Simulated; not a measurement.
# Slab bands of Cu(111)-(√3×√3)R30°-Pb surface alloy

Wanted: the bands of Cu(111)-(√3×√3)R30°-Pb surface alloy, and its levels against the vacuum.

Main program and level: unnamed code; plane-wave DFT, PBE, built-in PAW, in the first sound run; inputs show where later runs differ.

## (1) Set-up

The cell holds 15 atoms: 14 Cu and 1 Pb. Its edges and angles: a = 4.421 Å, b = 4.421 Å, c = 26.937 Å, α = 90.0°, β = 90.0°, γ = 60.0°. Vacuum lies along c.

Structure file:

```cif
data_structure
_symmetry_space_group_name_H-M 'P 1'
_symmetry_Int_Tables_number 1
_cell_length_a 4.4213
_cell_length_b 4.4213
_cell_length_c 26.9369
_cell_angle_alpha 90.000
_cell_angle_beta 90.000
_cell_angle_gamma 60.000
_cell_volume 456.02
loop_
_atom_site_label
_atom_site_type_symbol
_atom_site_fract_x
_atom_site_fract_y
_atom_site_fract_z
_atom_site_occupancy
Cu1 Cu 0.00000 0.33333 0.33411 1
Cu2 Cu 0.33333 0.66667 0.33411 1
Cu3 Cu 0.66667 0.00000 0.33411 1
Cu4 Cu 0.00000 0.00000 0.41149 1
Cu5 Cu 0.33333 0.33333 0.41149 1
Cu6 Cu 0.66667 0.66667 0.41149 1
Cu7 Cu 0.00000 0.66667 0.48886 1
Cu8 Cu 0.33333 0.00000 0.48886 1
Cu9 Cu 0.66667 0.33333 0.48886 1
Cu10 Cu 0.00000 0.33333 0.56624 1
Cu11 Cu 0.33333 0.66667 0.56624 1
Cu12 Cu 0.66667 0.00000 0.56624 1
Cu13 Cu 0.00000 0.00000 0.64361 1
Cu14 Cu 0.33333 0.33333 0.64361 1
Pb15 Pb 0.66667 0.66667 0.66589 1
```

## (2) Relaxing the slab

The structure is relaxed first, because levels and dipoles at a surface follow the positions of the outer atoms.

Contents of input.yaml:

```yaml
crystal:
  lattice:
    - [4.4213289857, 0.0, 0.0]
    - [2.2106644929, 3.8289832201, 0.0]
    - [0.0, 0.0, 26.9369378871]
  atoms:
    - { symbol: Cu, position: [0.0, 0.33333333, 0.3341137006] }
    - { symbol: Cu, position: [0.33333333, 0.66666667, 0.3341137006] }
    - { symbol: Cu, position: [0.66666667, 0.0, 0.3341137006] }
    - { symbol: Cu, position: [0.0, 0.0, 0.4114882886] }
    - { symbol: Cu, position: [0.33333333, 0.33333333, 0.4114882886] }
    - { symbol: Cu, position: [0.66666667, 0.66666667, 0.4114882886] }
    - { symbol: Cu, position: [0.0, 0.66666667, 0.4888628766] }
    - { symbol: Cu, position: [0.33333333, 0.0, 0.4888628766] }
    - { symbol: Cu, position: [0.66666667, 0.33333333, 0.4888628766] }
    - { symbol: Cu, position: [0.0, 0.33333333, 0.5662374647] }
    - { symbol: Cu, position: [0.33333333, 0.66666667, 0.5662374647] }
    - { symbol: Cu, position: [0.66666667, 0.0, 0.5662374647] }
    - { symbol: Cu, position: [0.0, 0.0, 0.6436120527] }
    - { symbol: Cu, position: [0.33333333, 0.33333333, 0.6436120527] }
    - { symbol: Pb, position: [0.66666667, 0.66666667, 0.6658862994] }
kpoints:
  mp_grid: { grid: [12, 12, 1] }
hamiltonian:
  xc: pbe
scf:
  occupations: { method: fermi_dirac, width: 0.1 }
  convergence: { dr2_threshold: 1.0e-08 }
efield:
  axis: 3
  dipole_correction: true
  ramp_position: 0.97
  ramp_width: 0.06
relax:
  f_tol: 0.01
  max_steps: 60
  constraints: [{ sites: [0, 1, 2, 3, 4, 5] }]
output:
  write_potential: true
  write_density: true
  volumetric_format: npy
```

On the command line:

```bash
$ dft run input.yaml --threads 4 --pin off --max-ram 12288MiB --backend cpu --events-out ev --progress --plain --runs-dir out
```

Numbers of over 12 decimals in the logs are rounded to 6 here.

Log:

```text
Engine: dft, x86_64-unknown-linux-gnu
Pseudopotentials: kind: paw
Pseudopotential: Cu, paw, valence charge 19, recommended cutoff 420 eV (normal), Cu.paw
Pseudopotential: Pb, paw, valence charge 14, recommended cutoff 420 eV (normal), Pb.paw
Functional definition: PBE
  parameter kappa = 0.804
  parameter beta = 0.066725
  exchange = pbe_x(kappa = kappa, mu = beta*pi^2/3)
  correlation = pbe_c(beta = beta)
Crystal: 15 atoms, lattice volume = 456.021 Å³
Basis set: ecut = 420 eV, 8965 PW (Γ), exchange–correlation on 60×60×384 points (8 copies of the dense FFT grid, shifted against one another)
Bands: 168, of which v1, the nominal top of the filled ones, is band 140 counted from 1 (139 counted from 0)
Symmetry: 6 space group operations
Space group: P31m (ITA 157), of the structure as read, at distance tolerance 7.7e-5 Å
k-points: 19 of 144 (time reversal used)
Non-local potential: Cu, projectors of the file, l = 0: 3, l = 1: 2, l = 2: 3, l = 3: 1
Non-local potential: Pb, projectors of the file, l = 0: 2, l = 1: 2, l = 2: 2, l = 3: 2
PAW form: soft (Blöchl's): semilocal exchange-correlation on the pseudo side does not see the compensation charge
PAW one-centre angular grid: Cu, 590 points (default); XC on 64 Gauss nodes
PAW one-centre angular grid: Pb, 590 points (default); XC on 64 Gauss nodes
Initial density: superposition of atomic densities (neutral atoms: chi_scale 0, normalization atom), corrected by the library's trained network
Initial wavefunctions: pseudopotential atomic-orbital guess
Functional: x = pbe(κ = 0.804, μ = 0.219515), c = pbe(β = 0.066725)
SCF iter   1: F=—  HF=-104656.330055 eV  |F-HF|=—  |Δ(HF+E_count)|=         —  Δρ=2.20e-3  dr2=4.17e-1  ethr=1.77e-3  p=0.053 e·Å  D=2.10e-2 V/Å  ΔV_dip=-0.57 eV  dr2_dipole=2.36e-1  V_vac-E_F(+/−)=4.12/4.69 eV  ⟨swp⟩=7.3  Hψ=13310  notcnv=0  defer=222
efield: sawtooth ramp at fractional position 0.9700 (set: `efield.ramp_position`, or a place that a band, a saddle search or an elastic batch's reference lends), width 0.0600; the density the first Hamiltonian is built on has a dipole p = 0.053 e·Å; the dipole correction subtracts the counter field D = 2.10e-2 V/Å, which shifts the + side's vacuum level by -0.57 eV against the − side's; the planar-averaged density in the ramp window peaks in size at 2.9e-5 e/Å³
preconditioner: auto → LDOS  [metal: Δε(μ)=0.019 eV  Ē_g=9.206 eV  σ=0.100 eV  W_gap=0.05  n_scr=122 (ndim 8)  ℏωp=22.5 eV  f_vac=0.562  D(μ)=4.92/eV (n_scr^D=10)  β→1.0]
SCF iter   2: F=—  HF=-104656.338651 eV  |F-HF|=—  |Δ(HF+E_count)|=   8.60e-3  Δρ=2.73e-3  dr2=3.07e-2  ethr=1.49e-4  p=0.081 e·Å  D=3.19e-2 V/Å  ΔV_dip=-0.86 eV  dr2_dipole=3.76e-4  V_vac-E_F(+/−)=3.98/4.84 eV  ⟨swp⟩=2.5  Hψ=4929  notcnv=0  defer=288
SCF iter   3: F=—  HF=-104656.335440 eV  |F-HF|=—  |Δ(HF+E_count)|=   3.21e-3  Δρ=1.65e-3  dr2=8.01e-3  ethr=1.10e-5  p=0.078 e·Å  D=3.09e-2 V/Å  ΔV_dip=-0.83 eV  dr2_dipole=2.20e-4  V_vac-E_F(+/−)=3.98/4.81 eV  ⟨swp⟩=2.1  Hψ=4675  notcnv=0  defer=288
SCF iter   4: F=—  HF=-104656.334482 eV  |F-HF|=—  |Δ(HF+E_count)|=   9.58e-4  Δρ=6.54e-4  dr2=1.73e-3  ethr=2.86e-6  p=0.079 e·Å  D=3.12e-2 V/Å  ΔV_dip=-0.84 eV  dr2_dipole=3.39e-4  V_vac-E_F(+/−)=3.97/4.81 eV  ⟨swp⟩=3.1  Hψ=5969  notcnv=0  defer=288
SCF iter   5: F=—  HF=-104656.334390 eV  |F-HF|=—  |Δ(HF+E_count)|=   9.17e-5  Δρ=1.76e-4  dr2=1.40e-4  ethr=6.17e-7  p=0.080 e·Å  D=3.16e-2 V/Å  ΔV_dip=-0.85 eV  dr2_dipole=4.05e-5  V_vac-E_F(+/−)=3.97/4.82 eV  ⟨swp⟩=2.2  Hψ=4122  notcnv=0  defer=288
SCF iter   6: F=—  HF=-104656.334481 eV  |F-HF|=—  |Δ(HF+E_count)|=   9.09e-5  Δρ=1.04e-4  dr2=3.73e-5  ethr=4.98e-8  p=0.080 e·Å  D=3.19e-2 V/Å  ΔV_dip=-0.86 eV  dr2_dipole=4.39e-7  V_vac-E_F(+/−)=3.96/4.82 eV  ⟨swp⟩=2.0  Hψ=5292  notcnv=0  defer=288
SCF iter   7: F=—  HF=-104656.334439 eV  |F-HF|=—  |Δ(HF+E_count)|=   4.20e-5  Δρ=2.02e-5  dr2=2.11e-6  ethr=1.33e-8  p=0.081 e·Å  D=3.20e-2 V/Å  ΔV_dip=-0.86 eV  dr2_dipole=4.16e-7  V_vac-E_F(+/−)=3.96/4.83 eV  ⟨swp⟩=2.0  Hψ=4370  notcnv=0  defer=288
SCF iter   8: F=—  HF=-104656.335125 eV  |F-HF|=—  |Δ(HF+E_count)|=   6.85e-4  Δρ=2.07e-5  dr2=1.41e-6  ethr=7.53e-10  p=0.081 e·Å  D=3.21e-2 V/Å  ΔV_dip=-0.86 eV  dr2_dipole=3.00e-8  V_vac-E_F(+/−)=3.96/4.83 eV  ⟨swp⟩=3.5  Hψ=6976  notcnv=0  defer=274
SCF iter   9: F=—  HF=-104656.335124 eV  |F-HF|=—  |Δ(HF+E_count)|=   2.04e-7  Δρ=5.53e-6  dr2=1.23e-7  ethr=5.05e-10  p=0.081 e·Å  D=3.21e-2 V/Å  ΔV_dip=-0.86 eV  dr2_dipole=1.19e-8  V_vac-E_F(+/−)=3.96/4.83 eV  ⟨swp⟩=2.0  Hψ=4271  notcnv=0  defer=274
SCF iter  10: F=—  HF=-104656.335125 eV  |F-HF|=—  |Δ(HF+E_count)|=   4.42e-7  Δρ=5.11e-6  dr2=7.99e-8  ethr=4.39e-11  p=0.081 e·Å  D=3.21e-2 V/Å  ΔV_dip=-0.86 eV  dr2_dipole=1.40e-11  V_vac-E_F(+/−)=3.96/4.83 eV  ⟨swp⟩=2.3  Hψ=4697  notcnv=0  defer=274
SCF iter  11: F=—  HF=-104656.335125 eV  |F-HF|=—  |Δ(HF+E_count)|=   1.03e-7  Δρ=1.69e-6  dr2=1.08e-8  ethr=2.85e-11  p=0.081 e·Å  D=3.21e-2 V/Å  ΔV_dip=-0.86 eV  dr2_dipole=1.48e-12  V_vac-E_F(+/−)=3.96/4.83 eV  ⟨swp⟩=2.0  Hψ=4269  notcnv=0  defer=274
SCF iter  12: F=-104656.335125 eV  HF=-104656.335125 eV  |F-HF|=1.62e-8  |Δ(HF+E_count)|=   4.13e-8  Δρ=7.45e-7  dr2=2.46e-9  ethr=3.57e-12  p=0.081 e·Å  D=3.21e-2 V/Å  ΔV_dip=-0.86 eV  dr2_dipole=3.35e-11  V_vac-E_F(+/−)=3.96/4.83 eV  ⟨swp⟩=9.1  Hψ=20722  notcnv=0
SCF 1 converged in 12 iterations: F = -104656.335125 eV  dr2 = 2.46e-9
  greatest PAW one-centre occupation: 1.000 electrons in one spin orbital (limit 2), on the Cu atom at site 2 (counted from 0), in its partial waves of l = 0
relax step   1: F+E_penalty+E_count = -104656.33512497 eV  Δ(F+E_penalty+E_count) = +0.000e0 eV  max|allowed force component| = 9.834e-1 eV/Å  Δτ_max = 0.0000 Å  (12 SCF iters, accepted)
Initial density: handed on by an earlier stage of this run
Initial wavefunctions: those handed on with the density
iter 1 solved again at ethr=1.02e-5 eV; its pass at ethr=3.10e-3 eV (dr2=2.84e-2 eV) is discarded
SCF iter   1: F=—  HF=-104656.492140 eV  |F-HF|=—  |Δ(HF+E_count)|=         —  Δρ=2.60e-3  dr2=2.13e-2  ethr=1.02e-5  p=0.081 e·Å  D=3.21e-2 V/Å  ΔV_dip=-0.86 eV  dr2_dipole=1.49e-3  V_vac-E_F(+/−)=3.96/4.83 eV  ⟨swp⟩=2.7  Hψ=14718  notcnv=0  defer=192
[...]
relax step   4: F+E_penalty+E_count = -104656.58960423 eV  Δ(F+E_penalty+E_count) = -9.875e-3 eV  max|allowed force component| = 3.555e-2 eV/Å  Δτ_max = 0.1173 Å  (11 SCF iters, accepted)
SCF iter   1: F=—  HF=-104656.589521 eV  |F-HF|=—  |Δ(HF+E_count)|=         —  Δρ=2.90e-4  dr2=2.55e-4  ethr=1.00e-6  p=0.103 e·Å  D=4.08e-2 V/Å  ΔV_dip=-1.10 eV  dr2_dipole=3.69e-5  V_vac-E_F(+/−)=3.73/4.83 eV  ⟨swp⟩=3.6  Hψ=7441  notcnv=0  defer=291
efield: sawtooth ramp at fractional position 0.9700 (set: `efield.ramp_position`, or a place that a band, a saddle search or an elastic batch's reference lends), width 0.0600; the density the first Hamiltonian is built on has a dipole p = 0.103 e·Å; the dipole correction subtracts the counter field D = 4.08e-2 V/Å, which shifts the + side's vacuum level by -1.10 eV against the − side's; the planar-averaged density in the ramp window peaks in size at 2.8e-5 e/Å³
preconditioner: auto → LDOS  [metal: Δε(μ)=0.056 eV  Ē_g=9.032 eV  σ=0.100 eV  W_gap=0.14  n_scr=122 (ndim 8)  ℏωp=22.5 eV  f_vac=0.549  D(μ)=4.81/eV (n_scr^D=10)  β→1.0]
SCF iter   2: F=—  HF=-104656.589469 eV  |F-HF|=—  |Δ(HF+E_count)|=   5.21e-5  Δρ=1.21e-4  dr2=8.31e-5  ethr=9.10e-8  p=0.102 e·Å  D=4.05e-2 V/Å  ΔV_dip=-1.09 eV  dr2_dipole=1.77e-6  V_vac-E_F(+/−)=3.74/4.83 eV  ⟨swp⟩=2.6  Hψ=6093  notcnv=0  defer=291
SCF iter   3: F=—  HF=-104656.589434 eV  |F-HF|=—  |Δ(HF+E_count)|=   3.46e-5  Δρ=1.13e-4  dr2=4.56e-5  ethr=2.97e-8  p=0.102 e·Å  D=4.04e-2 V/Å  ΔV_dip=-1.09 eV  dr2_dipole=5.41e-7  V_vac-E_F(+/−)=3.74/4.83 eV  ⟨swp⟩=3.0  Hψ=5766  notcnv=0  defer=291
SCF iter   4: F=—  HF=-104656.589418 eV  |F-HF|=—  |Δ(HF+E_count)|=   1.62e-5  Δρ=5.00e-5  dr2=1.25e-5  ethr=1.63e-8  p=0.102 e·Å  D=4.04e-2 V/Å  ΔV_dip=-1.09 eV  dr2_dipole=1.83e-7  V_vac-E_F(+/−)=3.74/4.83 eV  ⟨swp⟩=2.4  Hψ=5511  notcnv=0  defer=291
SCF iter   5: F=—  HF=-104656.590074 eV  |F-HF|=—  |Δ(HF+E_count)|=   6.56e-4  Δρ=1.85e-5  dr2=1.94e-6  ethr=4.45e-9  p=0.102 e·Å  D=4.05e-2 V/Å  ΔV_dip=-1.09 eV  dr2_dipole=3.95e-8  V_vac-E_F(+/−)=3.74/4.83 eV  ⟨swp⟩=2.0  Hψ=4484  notcnv=0  defer=291
SCF iter   6: F=—  HF=-104656.590074 eV  |F-HF|=—  |Δ(HF+E_count)|=   9.08e-8  Δρ=1.13e-5  dr2=3.88e-7  ethr=6.91e-10  p=0.102 e·Å  D=4.05e-2 V/Å  ΔV_dip=-1.09 eV  dr2_dipole=2.66e-9  V_vac-E_F(+/−)=3.74/4.83 eV  ⟨swp⟩=2.0  Hψ=4485  notcnv=0  defer=291
SCF iter   7: F=—  HF=-104656.590074 eV  |F-HF|=—  |Δ(HF+E_count)|=   2.49e-8  Δρ=1.80e-6  dr2=1.39e-8  ethr=1.39e-10  p=0.102 e·Å  D=4.05e-2 V/Å  ΔV_dip=-1.09 eV  dr2_dipole=9.10e-10  V_vac-E_F(+/−)=3.74/4.83 eV  ⟨swp⟩=2.0  Hψ=4473  notcnv=0  defer=291
SCF iter   8: F=-104656.590074 eV  HF=-104656.590074 eV  |F-HF|=2.13e-8  |Δ(HF+E_count)|=   4.81e-8  Δρ=9.04e-7  dr2=5.11e-9  ethr=3.57e-12  p=0.102 e·Å  D=4.05e-2 V/Å  ΔV_dip=-1.09 eV  dr2_dipole=1.57e-9  V_vac-E_F(+/−)=3.74/4.83 eV  ⟨swp⟩=9.3  Hψ=21652  notcnv=0
SCF 5 converged in 8 iterations: F = -104656.590074 eV  dr2 = 5.11e-9
relax step   5: F+E_penalty+E_count = -104656.59007379 eV  Δ(F+E_penalty+E_count) = -4.696e-4 eV  max|allowed force component| = 1.531e-3 eV/Å  Δτ_max = 0.0161 Å  (8 SCF iters, accepted)
NSCF: frozen V_eff on 19 k-points
the band table was solved once a step of the walk had ended and its energy, with any forces and stress, was formed, with the checks that follow a solve (15195 applications of the Hamiltonian). They found nothing against the state; the energy, forces and stress were not computed again (output.eigenvalues in the input reference)
WARN: The output density's exchange-correlation potential varies sharply where the density is thin. Do not read a vacuum level from v_tot or v_xc, or from such a field of the output density. On a cell that repeats whose density bears no net charge and no dipole along the vacuum's axis use v_es (v_loc + v_h of the components); under efield.dipole_correction with no amplitude use v_es + v_field, which holds any externa [...]
SCF converged after 8 iterations
Free energy (F): -104656.590074 eV
Harris-Foulkes:  -104656.590074 eV  (|F-HF|=2.13e-8)
Internal energy: -104656.427809 eV  (E = F + TS)
E sigma→0 (E₀):  -104656.508941 eV
Entropy (-TS):   -0.162265 eV (-10.818 meV/atom)
Fermi energy:    4.357173 eV
Dipole field:    D = 0.040502 V/Å  (p = 0.102070 e·Å, saw-weighted, corrected)
Work function:   Φ+ = 3.7411 eV   Φ− = 4.8321 eV
Levels:          The Fermi level and band energies are counted from a zero that moves with the ramp; work functions are not
--- Per-component energies (eV) ---
  E_band       = -8441.039664
  E_kinetic    = 4486.721555
  E_local      = -763347.939127  (includes V_loc(G=0)·N_el)
  E_nonlocal   = 5818.197527
  E_hartree    = 376512.208243
  E_xc         = -1468.946795
  E_vxc        = -1742.867820  (∫ρ·V_xc dr)
  E_paw        = -33698.206087  (= ΣΔE_a)
  E_vpaw       = -6683.118882  (= ΣTr[D̂ρ^β])
  E_aug_tail   = 0.003946  (compensation charges beyond the density's cutoff)
  E_efield     = 0.002067  (sawtooth field / dipole correction)
  E_vefield    = 3.582299  (∫n·V_field dr)
  E_ewald      = 307041.530862
  E_smearing   = -0.162265  (= −TS)
  E_closure    = 0.000000  (closes the sum)
  Σ components = -104656.590074   (vs F -104656.590074, Δ=0.00e0)
--- Forces (eV/Å), atoms counted from 1 ---
  atom   1  Cu     0.01210444    -0.02096551    -0.00450862
  atom   2  Cu    -0.02420888     0.00000000    -0.00450862
  atom   3  Cu     0.01210444     0.02096551    -0.00450862
  atom   4  Cu    -0.00000000     0.00000000    -0.01840808
  atom   5  Cu    -0.00000000    -0.00000000    -0.01840808
  atom   6  Cu    -0.00000000    -0.00000000     0.05084682
  atom   7  Cu     0.00092266    -0.00000000    -0.00027917
  atom   8  Cu    -0.00046133     0.00079905    -0.00027917
  atom   9  Cu    -0.00046133    -0.00079905    -0.00027917
  atom  10  Cu    -0.00053083     0.00091942     0.00153144
  atom  11  Cu     0.00106166    -0.00000000     0.00153144
  atom  12  Cu    -0.00053083    -0.00091942     0.00153144
  atom  13  Cu    -0.00000000     0.00000000    -0.00145679
  atom  14  Cu     0.00000000     0.00000000    -0.00145679
  atom  15  Pb    -0.00000000    -0.00000000    -0.00135510
  max |Σ_I F_I| component: 7.11e-6 eV/Å
--- Band table (eV; the first three rows and the last of 19) ---
  k-point 0: bands = [... 136 lower, 3.6844, 5.7196, 6.8919, 6.9385, 6.9385, 7.5396, 7.5396, 7.7612, ... 24 higher]
  k-point 1: bands = [... 136 lower, 3.8810, 5.7094, 5.7710, 6.3850, 6.4572, 6.8169, 7.0623, 7.3016, ... 24 higher]
  k-point 2: bands = [... 136 lower, 4.2589, 4.5812, 5.2230, 5.6457, 5.8190, 6.0293, 6.2118, 6.4816, ... 24 higher]
  k-point 18: bands = [... 136 lower, 2.7839, 2.8023, 2.8756, 2.8756, 3.6088, 4.0915, 4.0915, 4.9590, ... 24 higher]
--- Relaxed structure (5 steps of the walk, 5 accepted, 0 SCFs on fresh bases) ---
  F+E_penalty+E_count = -104656.59007379 eV   max|allowed force component| = 1.531e-3 eV/Å
  atoms:
    - { symbol: Cu, position: [1.6666666935449825e-9, 0.333333, 0.3341137006] }
    - { symbol: Cu, position: [0.333333, 0.666667, 0.3341137006] }
    - { symbol: Cu, position: [0.666667, 1.6666666738076843e-9, 0.3341137006] }
    - { symbol: Cu, position: [0.0, 0.0, 0.4114882886] }
    - { symbol: Cu, position: [0.333333, 0.333333, 0.4114882886] }
    - { symbol: Cu, position: [0.666667, 0.666667, 0.4114882886] }
    - { symbol: Cu, position: [0.00074891, 0.666667, 0.489309] }
    - { symbol: Cu, position: [0.332584, 0.00074891, 0.489309] }
    - { symbol: Cu, position: [0.666667, 0.332584, 0.489309] }
    - { symbol: Cu, position: [-0.00374862, 0.337082, 0.567143] }
    - { symbol: Cu, position: [0.337082, 0.666667, 0.567143] }
    - { symbol: Cu, position: [0.666667, -0.00374862, 0.567143] }
    - { symbol: Cu, position: [-3.937561305719815e-19, -1.2319691882807575e-19, 0.642666] }
    - { symbol: Cu, position: [0.333333, 0.333333, 0.642666] }
    - { symbol: Pb, position: [0.666667, 0.666667, 0.684422] }
```

Run time: 3.4 min. Hardware: 4 threads of Intel Xeon Platinum 8259CL at 2.50GHz (Skylake/Cascade Lake), shared host; peak memory 2.3 GiB.

The steps of the relaxation:

| step | energy less that of the first step (eV) | largest force component (eV/Å) |
| --- | --- | --- |
| 1 | 0.0000 | 0.9834 |
| 2 | -0.1542 | 0.5706 |
| 3 | -0.2446 | 0.1643 |
| 4 | -0.2545 | 0.0355 |
| 5 | -0.2549 | 0.0015 |

Forces are held to the 6 operations that the run works with; a distortion that breaks them can't arise in this run.

The atoms that moved most (Å):

| atom | dx | dy | dz | length |
| --- | --- | --- | --- | --- |
| Pb15 | 0.000 | 0.000 | 0.499 | 0.499 |
| Cu12 | -0.008 | -0.014 | 0.024 | 0.029 |
| Cu11 | 0.017 | 0.000 | 0.024 | 0.029 |
| Cu10 | -0.008 | 0.014 | 0.024 | 0.029 |
| Cu14 | 0.000 | 0.000 | -0.025 | 0.025 |
| Cu13 | 0.000 | 0.000 | -0.025 | 0.025 |
| Cu9 | -0.002 | -0.003 | 0.012 | 0.012 |
| Cu8 | -0.002 | 0.003 | 0.012 | 0.012 |

Numbers from this step:

- energy at zero smearing: -104656.5089 eV
- work function, upper face: 3.741 eV
- work function, lower face: 4.832 eV
- dipole along the normal: 0.1021 e·Å
- step between the vacuum levels: -1.091 eV

The relaxation took 5 steps and lowered the energy by 0.25 eV; the largest force on the free atoms ends at 0.0015 eV/Å.

The work function of the upper face is 3.74 eV.

[end of part 1 of 3]

[Logs are printed without paths, hosts, clocks, repeated set-up lines and the standing remarks that a program may print on its own settings, such as how far it seeks lower states.]

[Hosts, paths, dates, database ids (printed as entryN), source tags and the programs' standing remarks are cut or masked in the printed files.]

[Maps of the electrostatic potential energy from the program leave out the sawtooth potential of an applied field or a dipole correction, so their vacuum need not be flat; planar profiles and work functions include it.]
